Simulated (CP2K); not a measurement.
Two runs for the Si L₂,₃ edge of trichlorosilane. Run A: CP2K XAS_TDP, all-electron GAPW, PBEh(45%), aug-pc-2, TDA, ZORA, spin–orbit coupling. Run B differs in one setting.

First lines with a strength over 0.0003. A:

```csv
atom,energy (eV),states,"strength, one atom"
Si2 (bonded to 3 Cl and H),101.89,2,0.0004
,102.18,2,0.0088
,102.22,1,0.0111
,102.59,1,0.0007
,102.63,2,0.0009
```

B:

```csv
atom,energy (eV),states,"strength, one atom"
Si2 (bonded to 3 Cl and H),104.18,2,0.0091
,104.22,1,0.0099
,104.59,1,0.0006
,104.63,2,0.0013
,104.69,2,0.0013
```

Which was it: the functional, GW2X switched on, the basis?

GW2X switched on. GW2X shifts the lines nearly together; each 2p level gets its own shift. The lowest line over the strength cut lies at 104.18 eV, against 101.89 eV (PBEh(45%), aug-pc-2).

Measured cost of this study's runs, whether or not they are used above (CP2K, core-level spectrum, PBEh(45%), all-electron, Cl3HSi, 5 atoms, basis aug-pc-2): 2 runs, 82 to 89 s each, on 2 threads of Arm Neoverse N1, shared host.

[Banner, clock and machine lines of the logs are left out without a mark of their own.]

[Logs are printed without paths, hosts, clocks, repeated set-up lines and the standing remarks that a program may print on its own settings, such as how far it seeks lower states.]

[Hosts, paths, dates, database ids (printed as entryN), source tags and the programs' standing remarks are cut or masked in the printed files.]
